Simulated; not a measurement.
## What other settings do to the phonons of Sr2C (model cell, started as cuprite)

Wanted: the effect of changed and faulty phonon settings on Sr2C (model cell, started as cuprite).

Calculated with an electronic-structure code; DFT PBE, scalar-relativistic, plane waves, PAW.

The structure was built from a prototype and need not be the compound's stable phase.

## (1) The starting structure

It takes space group Pn-3m (No. 224, cubic). Conventional cell: a = 5.991 Å, b = 5.991 Å, c = 5.991 Å, α = 90.00°, β = 90.00°, γ = 90.00°. C has 4 Sr at 2.59 Å nearest. Nearest to Sr lie 2 C at 2.59 Å. Farther neighbours are not listed.

## (2) Zone-centre response

The cell comes from relaxations at this level that are not shown. The zone centre is the only wavevector solved here; it holds the modes that light can see, as far as symmetry allows. No field response is asked, since the mesh shows no gap.

Input file input.yaml:

```yaml
crystal:
  lattice:
    - [5.9912354486, 0.0, 0.0]
    - [0.0, 5.9912354486, 0.0]
    - [0.0, 0.0, 5.9912354486]
  atoms:
    - { symbol: C, position: [0.0, 0.0, 0.0] }
    - { symbol: C, position: [0.5, 0.5, 0.5] }
    - { symbol: Sr, position: [0.25, 0.25, 0.25] }
    - { symbol: Sr, position: [0.75, 0.75, 0.25] }
    - { symbol: Sr, position: [0.75, 0.25, 0.75] }
    - { symbol: Sr, position: [0.25, 0.75, 0.75] }
kpoints:
  mp_grid: { grid: [6, 6, 6] }
hamiltonian:
  xc: pbe
scf:
  occupations: { method: methfessel_paxton, width: 0.15 }
output:
  eigenvalues: true
phonons:
  method: dfpt
```

Started as:

```sh
$ dft run input.yaml --threads 8 --pin off --max-ram 14336MiB --backend cpu --events-out ev --progress --plain --runs-dir out
```

Numbers of over 12 decimals in the logs are rounded to 6 here.

What it wrote:

```text
Engine: dft, aarch64-unknown-linux-gnu
Pseudopotentials: kind: paw
Pseudopotential: C, paw, valence charge 4, recommended cutoff 420 eV (normal), C.paw
Pseudopotential: Sr, paw, valence charge 10, recommended cutoff 420 eV (normal), Sr.paw
Functional definition: PBE
  parameter kappa = 0.804
  parameter beta = 0.066725
  exchange = pbe_x(kappa = kappa, mu = beta*pi^2/3)
  correlation = pbe_c(beta = beta)
Crystal: 6 atoms, lattice volume = 215.055 Å³
Basis set: ecut = 420 eV, 4169 PW (Γ), exchange–correlation on 96×96×96 points (8 copies of the dense FFT grid, shifted against one another)
Bands: 30, of which v1, the nominal top of the filled ones, is band 24 counted from 1 (23 counted from 0)
Symmetry: 48 space group operations
k-points: 68 of 216 (irreducible under 2 space group operations, time reversal used)
Non-local potential: C, projectors of the file, l = 0: 2, l = 1: 2, l = 2: 1
Non-local potential: Sr, projectors of the file, l = 0: 3, l = 1: 2, l = 2: 2
PAW form: soft (Blöchl's): semilocal exchange-correlation on the pseudo side does not see the compensation charge
PAW one-centre angular grid: C, 110 points (default); XC on 64 Gauss nodes
PAW one-centre angular grid: Sr, 110 points (default); XC on 64 Gauss nodes
Initial density: superposition of atomic densities (neutral atoms: chi_scale 0, normalization atom), corrected by the library's trained network
Initial wavefunctions: pseudopotential atomic-orbital guess
Functional: x = pbe(κ = 0.804, μ = 0.219515), c = pbe(β = 0.066725)
SCF iter   1: F=—  HF=-14673.558683 eV  |F-HF|=—  |Δ(HF+E_count)|=         —  Δρ=4.73e-3  dr2=1.40e-1  ethr=1.77e-3  ⟨swp⟩=10.5  Hψ=12377  notcnv=0
preconditioner: auto → Kerker (q_TF=auto, 2.125 Å⁻¹)  [metal: Δε(μ)=0.026 eV  Ē_g=3.913 eV  σ=0.150 eV  W_gap=0.15  n_scr=32 (ndim 8)  ℏωp=10.1 eV  f_vac=0.000  D(μ)=5.88/eV (n_scr^D=32)]
SCF iter   2: F=—  HF=-14673.543206 eV  |F-HF|=—  |Δ(HF+E_count)|=   1.55e-2  S|Δr|=    0.00e0  Δρ=1.62e-3  dr2=1.67e-2  ethr=2.92e-4  ⟨swp⟩=1.0  Hψ=2584  notcnv=0
SCF iter   3: F=—  HF=-14673.542076 eV  |F-HF|=—  |Δ(HF+E_count)|=   1.13e-3  S|Δr|=    0.00e0  Δρ=5.45e-4  dr2=1.52e-3  ethr=3.49e-5  ⟨swp⟩=2.1  Hψ=2357  notcnv=0
SCF iter   4: F=—  HF=-14673.542196 eV  |F-HF|=—  |Δ(HF+E_count)|=   1.21e-4  S|Δr|=    0.00e0  Δρ=2.36e-4  dr2=2.17e-4  ethr=3.17e-6  ⟨swp⟩=2.3  Hψ=2763  notcnv=0
SCF iter   5: F=—  HF=-14673.542216 eV  |F-HF|=—  |Δ(HF+E_count)|=   1.97e-5  S|Δr|=    0.00e0  Δρ=4.34e-5  dr2=4.45e-6  ethr=4.52e-7  ⟨swp⟩=2.1  Hψ=2643  notcnv=0
SCF iter   6: F=—  HF=-14673.542122 eV  |F-HF|=—  |Δ(HF+E_count)|=   9.38e-5  S|Δr|=    0.00e0  Δρ=9.14e-6  dr2=1.69e-7  ethr=9.27e-9  ⟨swp⟩=2.2  Hψ=3547  notcnv=0
SCF iter   7: F=—  HF=-14673.542122 eV  |F-HF|=—  |Δ(HF+E_count)|=   1.52e-7  S|Δr|=    0.00e0  Δρ=2.65e-6  dr2=1.61e-8  ethr=3.53e-10  ⟨swp⟩=2.3  Hψ=2983  notcnv=0
SCF iter   8: F=—  HF=-14673.542122 eV  |F-HF|=—  |Δ(HF+E_count)|=   4.54e-9  S|Δr|=    0.00e0  Δρ=6.70e-7  dr2=1.29e-9  ethr=3.36e-11  ⟨swp⟩=2.0  Hψ=2588  notcnv=0
SCF iter   9: F=—  HF=-14673.542122 eV  |F-HF|=—  |Δ(HF+E_count)|=  4.97e-10  S|Δr|=    0.00e0  Δρ=1.60e-7  dr2=1.05e-10  ethr=2.68e-12  ⟨swp⟩=2.7  Hψ=3461  notcnv=0
SCF iter  10: F=-14673.542122 eV  HF=-14673.542122 eV  |F-HF|=3.64e-12  |Δ(HF+E_count)|=  1.09e-11  S|Δr|=    0.00e0  Δρ=2.80e-8  dr2=2.02e-12  ethr=1.00e-12  ⟨swp⟩=8.7  Hψ=11150  notcnv=0
SCF 1 converged in 10 iterations: F = -14673.542122 eV  dr2 = 2.02e-12
  greatest PAW one-centre occupation: 0.987 electrons in one spin orbital (limit 2), on the Sr atom at site 3 (counted from 0), in its partial waves of l = 0
DFPT response loops at Γ: preconditioner auto → Kerker (q_TF=auto, 2.125 Å⁻¹) (partly filled bands, converged f_vac=0.000); β = 1.00, the filter's whole step (`scf.mixing.beta` (0.50) is not read by the response loops under this deck's `scf.mixing.preconditioner`; to damp them name `kerker` or `kerker_dos`, under which they read `scf.mixing.beta`, and type it under 1.00, their step now; both keys bind the ground state too); Broyden in place of MSR1
SCF converged after 10 iterations
Stability not checked: this state was not tested for a lower state beside it, because cold or Methfessel-Paxton smearing, or corrected tetrahedra, fill the levels in a way that the test cannot read (fill_not_monotonic; see scf.lower_state_search)
Free energy (F): -14673.542122 eV
Harris-Foulkes:  -14673.542122 eV  (|F-HF|=3.64e-12)
Internal energy: -14673.544829 eV  (E = F + TS)
E sigma→0 (E₀):  -14673.542799 eV
Entropy (-TS):   0.002706 eV (0.451 meV/atom)
Fermi energy:    5.274342 eV
--- Per-component energies (eV) ---
  E_band       = -492.210460
  E_kinetic    = 1139.055496
  E_local      = -3278.708844  (includes V_loc(G=0)·N_el)
  E_nonlocal   = 864.229955
  E_hartree    = 856.692712
  E_xc         = -782.223491
  E_vxc        = -757.564037  (∫ρ·V_xc dr)
  E_paw        = -10974.550974  (= ΣΔE_a)
  E_vpaw       = -172.608519  (= ΣTr[D̂ρ^β])
  E_aug_tail   = 0.000004  (compensation charges beyond the density's cutoff)
  E_ewald      = -2498.039687
  E_smearing   = 0.002706  (= −TS)
  E_closure    = 0.000000  (closes the sum)
  Σ components = -14673.542122   (vs F -14673.542122, Δ=0.00e0)
--- Band table (eV; the first three rows and the last of 68) ---
  k-point 0: bands = [... 20 lower, 3.6068, 3.6068, 5.7639, 5.7639, 5.7639, 6.2375, 6.2375, 6.7117, ... 2 higher]
  k-point 1: bands = [... 20 lower, 3.7188, 3.7188, 5.5182, 5.5182, 5.5679, 6.2730, 6.3974, 6.5436, ... 2 higher]
  k-point 2: bands = [... 20 lower, 4.0338, 4.0338, 5.0354, 5.0354, 5.3881, 5.8602, 6.3782, 6.7380, ... 2 higher]
  k-point 67: bands = [... 20 lower, 3.7012, 4.7986, 4.7986, 4.7986, 5.6495, 5.6495, 5.6495, 7.9783, ... 2 higher]
--- Phonons (Γ-DFPT): 2 representative perturbations + reference, on 68 of 216 k-points (Σ response iterations 7) ---
  k mesh reduced under 2 symmetry operations, with k and −k counted as one. Each operation leaves every solved perturbation unchanged. A smaller set is not used because it would not reduce the number of displacements times k-points to solve
  ASR residual: 6.591e-5 → 0.000e0 eV/Å²; symmetrization residual: 6.815e-7 eV/Å²
  ASR residual per site (eV/Å²): 2.59e-5 2.59e-5 6.59e-5 6.59e-5 6.59e-5 6.59e-5
  Γ frequencies (cm⁻¹): -91.88 -91.88 -91.88 0.00 0.00 0.00 66.67 66.67 66.67 106.25 106.25 148.88 288.52 288.52 288.52 319.98 319.98 319.98
  non-analytic LO–TO correction: not included (Born effective charges unavailable; polar crystals: no LO–TO splitting at Γ)
```

Wall time 23 s (8 threads of Arm Neoverse V1, shared host); peak memory 1.8 GiB; 2.9 min of CPU time.

This step gave:

```
volume per atom                                         : 35.84 Å³
gap on the k-mesh                                       : 0 eV
sum-rule residual before enforcement                    : 6.59e-5 eV/Å²
point group                                             : m-3m
highest optical mode at the zone centre (no LO-TO term) : 320.0 cm⁻¹
lowest optical zone-centre mode                         : -91.88 cm⁻¹
```

Patterns of degenerate modes are one choice out of their space. Modes at Γ, with each element's share of the kinetic energy (negative means imaginary):

| mode | frequency (cm⁻¹) | symmetry | C % | Sr % |
| --- | --- | --- | --- | --- |
| 1 | -91.9 | T1u | 22 | 78 |
| 2 | -91.9 | T1u | 22 | 78 |
| 3 | -91.9 | T1u | 22 | 78 |
| 4 | 0.0 | acoustic | 6 | 94 |
| 5 | 0.0 | acoustic | 6 | 94 |
| 6 | 0.0 | acoustic | 6 | 94 |
| 7 | 66.7 | T2u | 0 | 100 |
| 8 | 66.7 | T2u | 0 | 100 |
| 9 | 66.7 | T2u | 0 | 100 |
| 10 | 106.2 | Eu | 0 | 100 |
| 11 | 106.2 | Eu | 0 | 100 |
| 12 | 148.9 | A2u | 0 | 100 |
| 13 | 288.5 | T1u | 71 | 29 |
| 14 | 288.5 | T1u | 71 | 29 |
| 15 | 288.5 | T1u | 71 | 29 |
| 16 | 320.0 | T2g | 100 | 0 |
| 17 | 320.0 | T2g | 100 | 0 |
| 18 | 320.0 | T2g | 100 | 0 |

Displacements in mode 1 (-91.9 cm⁻¹), the largest set to 1:
```
C1   0.00  0.23 -1.00
C2   0.00  0.23 -1.00
Sr3 -0.26 -0.36  0.15
Sr4  0.42  0.33 -0.01
Sr5 -0.42  0.33 -0.01
Sr6  0.26 -0.36  0.15
```

Displacements in mode 11 (106.2 cm⁻¹), the largest set to 1:
```
C1   0.00  0.00  0.00
C2   0.00  0.00  0.00
Sr3 -0.27  1.00 -0.73
Sr4  0.27 -1.00 -0.73
Sr5  0.27  1.00  0.73
Sr6 -0.27 -1.00  0.73
```

Before it was imposed, the acoustic sum rule was missed by 6.6e-5 eV/Å². Small misses are needed for a sound result but don't prove that mesh and cutoff are converged. The lowest optical mode is imaginary, 91.9i cm⁻¹, so the energy falls along it.

## (3) Test: field response on

The change under test: field response on. The response to a static field needs a gap. Against the base run the input also has a cap on SCF iterations.

Changes to input.yaml since step 2:

```diff
@@ -18,2 +18,3 @@
   occupations: { method: methfessel_paxton, width: 0.15 }
+  max_iter: 70
 output:
@@ -22 +23,3 @@
   method: dfpt
+  dielectric: true
+  rigid_motions: translations
```

What it wrote:

```text
[... 9 set-up lines as in the run before ...]
Crystal: 6 atoms, lattice volume = 215.055 Å³
Basis set: ecut = 420 eV, 4169 PW (Γ), exchange–correlation on 96×96×96 points (8 copies of the dense FFT grid, shifted against one another)
Bands: 30, of which v1, the nominal top of the filled ones, is band 24 counted from 1 (23 counted from 0)
[... 1 set-up line as in the run before ...]
k-points: 68 of 216 (irreducible under 2 space group operations, time reversal used)
[... 8 set-up lines as in the run before ...]
SCF iter   1: F=—  HF=-14673.558683 eV  |F-HF|=—  |Δ(HF+E_count)|=         —  Δρ=4.73e-3  dr2=1.40e-1  ethr=1.77e-3  ⟨swp⟩=10.5  Hψ=12377  notcnv=0
preconditioner: auto → Kerker (q_TF=auto, 2.125 Å⁻¹)  [metal: Δε(μ)=0.026 eV  Ē_g=3.913 eV  σ=0.150 eV  W_gap=0.15  n_scr=32 (ndim 8)  ℏωp=10.1 eV  f_vac=0.000  D(μ)=5.88/eV (n_scr^D=32)]
SCF iter   2: F=—  HF=-14673.543206 eV  |F-HF|=—  |Δ(HF+E_count)|=   1.55e-2  S|Δr|=    0.00e0  Δρ=1.62e-3  dr2=1.67e-2  ethr=2.92e-4  ⟨swp⟩=1.0  Hψ=2584  notcnv=0
SCF iter   3: F=—  HF=-14673.542076 eV  |F-HF|=—  |Δ(HF+E_count)|=   1.13e-3  S|Δr|=    0.00e0  Δρ=5.45e-4  dr2=1.52e-3  ethr=3.49e-5  ⟨swp⟩=2.1  Hψ=2357  notcnv=0
SCF iter   4: F=—  HF=-14673.542196 eV  |F-HF|=—  |Δ(HF+E_count)|=   1.21e-4  S|Δr|=    0.00e0  Δρ=2.36e-4  dr2=2.17e-4  ethr=3.17e-6  ⟨swp⟩=2.3  Hψ=2763  notcnv=0
SCF iter   5: F=—  HF=-14673.542216 eV  |F-HF|=—  |Δ(HF+E_count)|=   1.97e-5  S|Δr|=    0.00e0  Δρ=4.34e-5  dr2=4.45e-6  ethr=4.52e-7  ⟨swp⟩=2.1  Hψ=2643  notcnv=0
SCF iter   6: F=—  HF=-14673.542122 eV  |F-HF|=—  |Δ(HF+E_count)|=   9.38e-5  S|Δr|=    0.00e0  Δρ=9.14e-6  dr2=1.69e-7  ethr=9.27e-9  ⟨swp⟩=2.2  Hψ=3547  notcnv=0
SCF iter   7: F=—  HF=-14673.542122 eV  |F-HF|=—  |Δ(HF+E_count)|=   1.52e-7  S|Δr|=    0.00e0  Δρ=2.65e-6  dr2=1.61e-8  ethr=3.53e-10  ⟨swp⟩=2.3  Hψ=2983  notcnv=0
SCF iter   8: F=—  HF=-14673.542122 eV  |F-HF|=—  |Δ(HF+E_count)|=   4.54e-9  S|Δr|=    0.00e0  Δρ=6.70e-7  dr2=1.29e-9  ethr=3.36e-11  ⟨swp⟩=2.0  Hψ=2588  notcnv=0
SCF iter   9: F=—  HF=-14673.542122 eV  |F-HF|=—  |Δ(HF+E_count)|=  4.97e-10  S|Δr|=    0.00e0  Δρ=1.60e-7  dr2=1.05e-10  ethr=2.68e-12  ⟨swp⟩=2.7  Hψ=3461  notcnv=0
SCF iter  10: F=-14673.542122 eV  HF=-14673.542122 eV  |F-HF|=3.64e-12  |Δ(HF+E_count)|=  1.09e-11  S|Δr|=    0.00e0  Δρ=2.80e-8  dr2=2.02e-12  ethr=1.00e-12  ⟨swp⟩=8.7  Hψ=11150  notcnv=0
SCF 1 converged in 10 iterations: F = -14673.542122 eV  dr2 = 2.02e-12
[...]
Step failed. What follows is not a result of the run: it is the report of the last solve that finished, which converged after 10 SCF iterations.
Free energy (F): -14673.542122 eV
Harris-Foulkes:  -14673.542122 eV  (|F-HF|=3.64e-12)
Internal energy: -14673.544829 eV  (E = F + TS)
E sigma→0 (E₀):  -14673.542799 eV
Entropy (-TS):   0.002706 eV (0.451 meV/atom)
Fermi energy:    5.274342 eV
--- Per-component energies (eV) ---
  E_band       = -492.210460
  E_kinetic    = 1139.055496
  E_local      = -3278.708844  (includes V_loc(G=0)·N_el)
  E_nonlocal   = 864.229955
  E_hartree    = 856.692712
  E_xc         = -782.223491
  E_vxc        = -757.564037  (∫ρ·V_xc dr)
  E_paw        = -10974.550974  (= ΣΔE_a)
  E_vpaw       = -172.608519  (= ΣTr[D̂ρ^β])
  E_aug_tail   = 0.000004  (compensation charges beyond the density's cutoff)
  E_ewald      = -2498.039687
  E_smearing   = 0.002706  (= −TS)
  E_closure    = 0.000000  (closes the sum)
  Σ components = -14673.542122   (vs F -14673.542122, Δ=0.00e0)
--- Band table (eV; the first three rows and the last of 68) ---
  k-point 0: bands = [... 20 lower, 3.6068, 3.6068, 5.7639, 5.7639, 5.7639, 6.2375, 6.2375, 6.7117, ... 2 higher]
  k-point 1: bands = [... 20 lower, 3.7188, 3.7188, 5.5182, 5.5182, 5.5679, 6.2730, 6.3974, 6.5436, ... 2 higher]
  k-point 2: bands = [... 20 lower, 4.0338, 4.0338, 5.0354, 5.0354, 5.3881, 5.8602, 6.3782, 6.7380, ... 2 higher]
  k-point 67: bands = [... 20 lower, 3.7012, 4.7986, 4.7986, 4.7986, 5.6495, 5.6495, 5.6495, 7.9783, ... 2 higher]
End of that report.
Error: Γ-DFPT ε∞ and Z* are undefined for a ground state with partly filled bands, as here, since free carriers in a crystal screen a static homogeneous field. In a gapped crystal the cause is smearing tails, as with the default Fermi–Dirac width of 0.1 eV at gaps under some 2 eV. If the crystal has a gap, set `scf.occupations.method: fixed`, or, in a phonon run without `phonons.dynamical_quadrupoles`, leave `phonons [...]
```

Run time: 4.7 s. Hardware: 8 threads; peak memory 0.83 GiB.

The run ended with an error after its SCF cycle had converged; no result of it is taken.

The fault put into the input: a field response asked of a metal.

## (4) Test: SCF threshold 1e-07 eV

The change under test: SCF threshold 1e-07 eV. Left out, the threshold of a response run is 1e-10 eV or tighter, since second derivatives need a tighter ground state than energies do; the typed value is looser. Against the base run the input also has a 1×1×1 q mesh.

input.yaml, the sections that differ from step 3:

```yaml
scf:
  occupations: { method: methfessel_paxton, width: 0.15 }
  convergence: { dr2_threshold: 1.0e-07 }
phonons:
  method: dfpt
  qmesh: [1, 1, 1]
  temperatures: { t_max: 1000, t_step: 50 }
  qpath:
    path:
      - [[0.0, 0.0, 0.0], [0.0, 0.5, 0.0], [0.5, 0.5, 0.0], [0.0, 0.0, 0.0], [0.5, 0.5, 0.5], [0.0, 0.5, 0.0]]
      - [[0.5, 0.5, 0.5], [0.5, 0.5, 0.0]]
    npoints: 10
# crystal, kpoints, hamiltonian, output: as in step 3
```

What it wrote:

```text
[...]
Crystal: 6 atoms, lattice volume = 215.055 Å³
Basis set: ecut = 420 eV, 4169 PW (Γ), exchange–correlation on 96×96×96 points (8 copies of the dense FFT grid, shifted against one another)
Bands: 30, of which v1, the nominal top of the filled ones, is band 24 counted from 1 (23 counted from 0)
[... 1 set-up line as in the run before ...]
k-points: 68 of 216 (irreducible under 2 space group operations, time reversal used)
[...]
SCF iter   1: F=—  HF=-14673.558683 eV  |F-HF|=—  |Δ(HF+E_count)|=         —  Δρ=4.73e-3  dr2=1.40e-1  ethr=1.77e-3  ⟨swp⟩=10.5  Hψ=12377  notcnv=0
[...]
SCF iter   7: F=-14673.542122 eV  HF=-14673.542122 eV  |F-HF|=9.17e-10  |Δ(HF+E_count)|=   1.52e-7  S|Δr|=    0.00e0  Δρ=2.64e-6  dr2=1.60e-8  ethr=2.08e-10  ⟨swp⟩=12.7  Hψ=16434  notcnv=0
SCF 1 converged in 7 iterations: F = -14673.542122 eV  dr2 = 1.60e-8
[...]
phonons: the bands overlap, so this run is a metal and interpolates without the dipole-dipole term. If the crystal is really an insulator or semiconductor, its LO-TO splitting is missing
[...]
SCF converged after 7 iterations
[...]
Free energy (F): -14673.542122 eV
[...]
Internal energy: -14673.544829 eV  (E = F + TS)
E sigma→0 (E₀):  -14673.542799 eV
Entropy (-TS):   0.002706 eV (0.451 meV/atom)
Fermi energy:    5.274345 eV
Step filling:    the computed levels leave a gap of 0.0000 eV = 0.0 smearing widths at the electron count; against every level under it full and every level over it empty, smearing changes F+E_penalty+E_count by -3.041 meV and its σ→0 estimate by -3.717 meV
[...]
--- Band table (eV; the first three rows and the last of 68) ---
  k-point 0: bands = [... 20 lower, 3.6069, 3.6069, 5.7639, 5.7639, 5.7639, 6.2375, 6.2375, 6.7117, ... 2 higher]
  k-point 1: bands = [... 20 lower, 3.7188, 3.7188, 5.5182, 5.5182, 5.5679, 6.2730, 6.3974, 6.5436, ... 2 higher]
  k-point 2: bands = [... 20 lower, 4.0338, 4.0338, 5.0354, 5.0354, 5.3881, 5.8602, 6.3782, 6.7380, ... 2 higher]
  k-point 67: bands = [... 20 lower, 3.7012, 4.7987, 4.7987, 4.7987, 5.6495, 5.6495, 5.6495, 7.9783, ... 2 higher]
[...]
ASR residual: 2.889e-3 → 0.000e0 eV/Å²; symmetrization residual: 4.369e-7 eV/Å²
  ASR residual per site (eV/Å²): 2.89e-3 2.89e-3 2.62e-3 2.62e-3 2.62e-3 2.62e-3
[...]
--- Phonons (arbitrary-q DFPT): 1 irreducible q on the 1×1×1 mesh ---
  q = [0.0000, 0.0000, 0.0000] (star 1, of the zone-centre solve; hermiticity 2.48e-7, symmetrization 1.61e-8): -91.88 -91.88 -91.88 -0.00 0.00 0.00 66.67 66.67 66.67 106.25 106.25 148.88 288.53 288.53 288.53 319.98 319.98 319.98
  sum rule: each row above includes the acoustic sum rule's correction from the zone centre's row sums; it moved no ω² by more than (8.09 cm⁻¹)²
  mesh force constants: q→R imaginary residual 0.00e0; ASR residual 2.889e-3 → 0.000e0 eV/Å²; symmetrization residual 3.331e-15 eV/Å²
  interpolated dispersion: 62 rows × 18 modes
  density of states and harmonic sums: on the 11×11×11 q-mesh, interpolated from the force constants of a 1×1×1 supercell (no non-analytic term)
  largest difference from the sums on the solved wave vectors: F 8.24e-1 eV, S 1.09e-3 and C_V 2.77e-4 eV/K
  zero-point energy: 0.151285 eV/cell   skipped modes (ω ≤ 0): 166, of them read as no rigid motion or as one in doubt: 163 (2.896e0 modes/cell left out, lowest -91.88 cm⁻¹)   left out of the sums: 1.61e-1 of the cell's modes: C_V's classical limit lies that fraction below 3 k_B per atom; for a crystal, a wire or a layer, F and S can be off by more, and a phonons.interpolated_qmesh denser along its periods is the remedy for the sampling
```

The job ended after 26 s (8 threads; peak memory 1.8 GiB).

Numbers from this step:

| Quantity | Value |
| --- | --- |
| sum-rule residual before enforcement | 0.002889 eV/Å² |
| lowest mode on the q mesh (acoustic modes at Γ apart) | -91.88 cm⁻¹ |
| highest frequency at a solved wavevector (no LO-TO term at Γ) | 320.0 cm⁻¹ |

Frequencies (cm⁻¹) solved at each irreducible wavevector; negative means imaginary. Frequencies by wavevector, by row:

| q in reciprocal lattice units | star | mode 1 | mode 2 | mode 3 | mode 4 | mode 16 | mode 17 | mode 18 |
| --- | --- | --- | --- | --- | --- | --- | --- | --- |
| 0 0 0 | 1 | -91.9 | -91.9 | -91.9 | 0 | 320 | 320 | 320 |

Patterns of degenerate modes are one choice out of their space. The modes at Γ (shares of kinetic energy by element, %) (negative means imaginary):

(Unchanged from step 2.)

With SCF threshold 1e-07 eV the modes at Γ move by less than 0.1 cm⁻¹.

## (5) Results

| Property | Result |
| --- | --- |
| highest optical mode at the zone centre (no LO-TO term), base | 320 cm⁻¹ |
| lowest optical zone-centre mode, base | -91.9 cm⁻¹ |
| highest optical mode at the zone centre (no LO-TO term), SCF threshold 1e-07 eV | 320 cm⁻¹ |
| lowest optical zone-centre mode, SCF threshold 1e-07 eV | -91.9 cm⁻¹ |

With field response on the run ended with an error: a field response asked of a metal. With SCF threshold 1e-07 eV the modes at Γ move by less than 0.1 cm⁻¹. The base run itself has imaginary modes: it ran to its end, but the structure is not a minimum. With no gap, or one that is small against the smearing, the frequencies hang on the k mesh and the smearing, most of all near Kohn anomalies. The starting cell was built on a prototype and not taken from a measurement, so the phase need not exist. These are harmonic frequencies at zero temperature: anharmonic shifts, linewidths and thermal expansion are left out.

[Logs are printed without paths, hosts, clocks, repeated set-up lines and the standing remarks that a program may print on its own settings, such as how far it seeks lower states.]

[Hosts, paths, dates, database ids (printed as entryN), source tags and the programs' standing remarks are cut or masked in the printed files.]
